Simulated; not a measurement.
Entries from a set of simulations; values are calculated unless marked as measured. Some values are withheld and marked by numbers in brackets.

**LuAlH6 (built on the sites of a database entry of LaAlH6): from the cell to its phonons**

It takes space group R-3m (No. 166, trigonal). Conventional cell: a = 6.016 Å, b = 6.016 Å, c = 5.794 Å, α = 90.00°, β = 90.00°, γ = 120.00°. Nearest to Lu lie 12 H at 2.17 to 2.22 Å. Nearest to Al lie 6 H at 1.71 Å. H has 1 Al at 1.71 Å and 3 H at 1.87 to 2.19 Å and 2 Lu at 2.17 to 2.22 Å nearest. Farther neighbours are not listed.

```
Lu Al H
1.0
     3.00814    1.73675    1.93117
    -3.00814    1.73675    1.93117
     0.00000   -3.47350    1.93118
Lu Al H
1 1 6
Direct
  0.50000 0.50000 0.50000
  0.00000 0.00000 0.00000
  0.94035 0.31549 0.31549
  0.31549 0.94035 0.31549
  0.31549 0.31549 0.94035
  0.05965 0.68451 0.68451
  0.68451 0.05965 0.68451
  0.68451 0.68451 0.05965
```

```
method                                                  : DFT LDA, scalar-relativistic, plane waves, PAW
program                                                 : unnamed code
settings of one run                                     : cutoff 420 eV, 6×6×6 k-mesh, 3×3×3 q-mesh, fixed occupations
cost                                                    : 5 runs, 2.5 min in all on 8 threads of Intel Xeon 6975P-C (Granite Rapids), shared host (the runs of this entry)
notes                                                   : The structure was built from a prototype and need not be the compound’s stable phase. The program’s warnings: phonon interpolation lacks quadrupole term and vibrations at or below zero. The program warns that the interpolation holds no quadrupole term, so branches close to Γ can be off in this crystal. Spin-orbit coupling is left out, which can matter for the heavy elements here. The starting cell was built on a prototype and not taken from a measurement, so the phase need not exist. With the field response the log warns that the k mesh is coarse for the force constants too, so the frequencies may not be converged. [rest of the remark cut]
space group after relaxation (within 0.01 Å)            : R-3m
volume per atom                                         : 7.57 Å³
gap on the k-mesh                                       : 1.64 eV
highest optical mode at the zone centre (no LO-TO term) : 1726 cm⁻¹
top of the zone-centre spectrum with the field          : 1726 cm⁻¹
lowest optical zone-centre mode                         : -298 cm⁻¹
mean high-frequency dielectric constant                 : 8.42
largest Born charge (third of the trace)                : 4.20 e
lowest mode on the q mesh (acoustic modes at Γ apart)   : -298 cm⁻¹
highest frequency on the path or at a solved wavevector : 1726 cm⁻¹
imaginary modes on the 3×3×3 q mesh                     : yes
```

Modes are clearly imaginary (beyond 10i cm⁻¹) at 1 of the 6 irreducible wavevectors, most at Γ (298.1i cm⁻¹), so this structure is not a minimum of the energy. Without the field, the optical modes at Γ span -298 to 1726 cm⁻¹ (negative means imaginary).

### ZnB2S4 (built on the sites of a database entry of ZnGa2S4): from the cell to its phonons

The structure is tetragonal, space group I-4 (No. 82). Conventional cell: a = 4.924 Å, b = 4.924 Å, c = 8.589 Å, α = 90.00°, β = 90.00°, γ = 90.00°. Nearest to Zn lie 4 S at 2.28 Å. B has 4 S at 1.92 Å nearest. Nearest to B lie 4 S at 1.92 Å. Nearest to S lie 2 B at 1.92 Å and 1 Zn at 2.28 Å. Farther neighbours and most contacts between anions are not listed.

```xyz
7
Lattice="-2.4622 2.4622 4.2947 2.4622 -2.4622 4.2947 2.4622 2.4622 -4.2947" Properties=species:S:1:pos:R:3 pbc="T T T"
Zn    2.4622    0.0000    2.1474
B     0.0000    0.0000    0.0000
B     0.0000    2.4622    2.1474
S     1.0004    1.3066    0.9857
S    -1.1556    1.4618    3.3090
S     1.4618    1.1556    5.2804
S     3.6178    1.0004   -0.9857
```

```
method                                                  : DFT LDA, scalar-relativistic, plane waves, PAW
program                                                 : unnamed code
settings of one run                                     : cutoff 420 eV, 8×8×8 k-mesh, 2×2×2 q-mesh, fixed occupations
cost                                                    : 5 runs, 6.2 min in all on 8 threads of Intel Xeon 6975P-C (Granite Rapids), shared host (the runs of this entry)
notes                                                   : The structure was built from a prototype and need not be the compound’s stable phase. The program’s warnings: phonon interpolation lacks quadrupole term. The program warns that the interpolation holds no quadrupole term, so branches close to Γ can be off in this crystal. The starting cell was built on a prototype and not taken from a measurement, so the phase need not exist. These are harmonic frequencies at zero temperature: anharmonic shifts, linewidths and thermal expansion are left out.
space group after relaxation (within 0.01 Å)            : I-4
volume per atom                                         : 14.9 Å³
gap on the k-mesh                                       : 2.63 eV
highest optical mode at the zone centre (no LO-TO term) : [2]
top of the zone-centre spectrum with the field          : [1]
lowest optical zone-centre mode                         : 149 cm⁻¹
mean high-frequency dielectric constant                 : 6.92
mean static dielectric constant                         : 8.56
largest Born charge (third of the trace)                : 1.92 e
lowest mode on the q mesh (acoustic modes at Γ apart)   : 86.0 cm⁻¹
highest frequency on the path or at a solved wavevector : 746 cm⁻¹
imaginary modes on the 2×2×2 q mesh                     : none
```

Fill in the bracketed values.

[1] top of the zone-centre spectrum with the field (ZnB2S4 (built on the sites of a database entry of ZnGa2S4)): 721 cm⁻¹. With the macroscopic field of the longitudinal modes the top of the zone-centre spectrum lies at 721 cm⁻¹, against 693 cm⁻¹ without it.
[2] highest optical mode at the zone centre (no LO-TO term) (ZnB2S4 (built on the sites of a database entry of ZnGa2S4)): 693 cm⁻¹. Without the field, the optical modes at Γ span 149 to 693 cm⁻¹.

[Logs are printed without paths, hosts, clocks, repeated set-up lines and the standing remarks that a program may print on its own settings, such as how far it seeks lower states.]

[Hosts, paths, dates, database ids (printed as entryN), source tags and the programs' standing remarks are cut or masked in the printed files.]
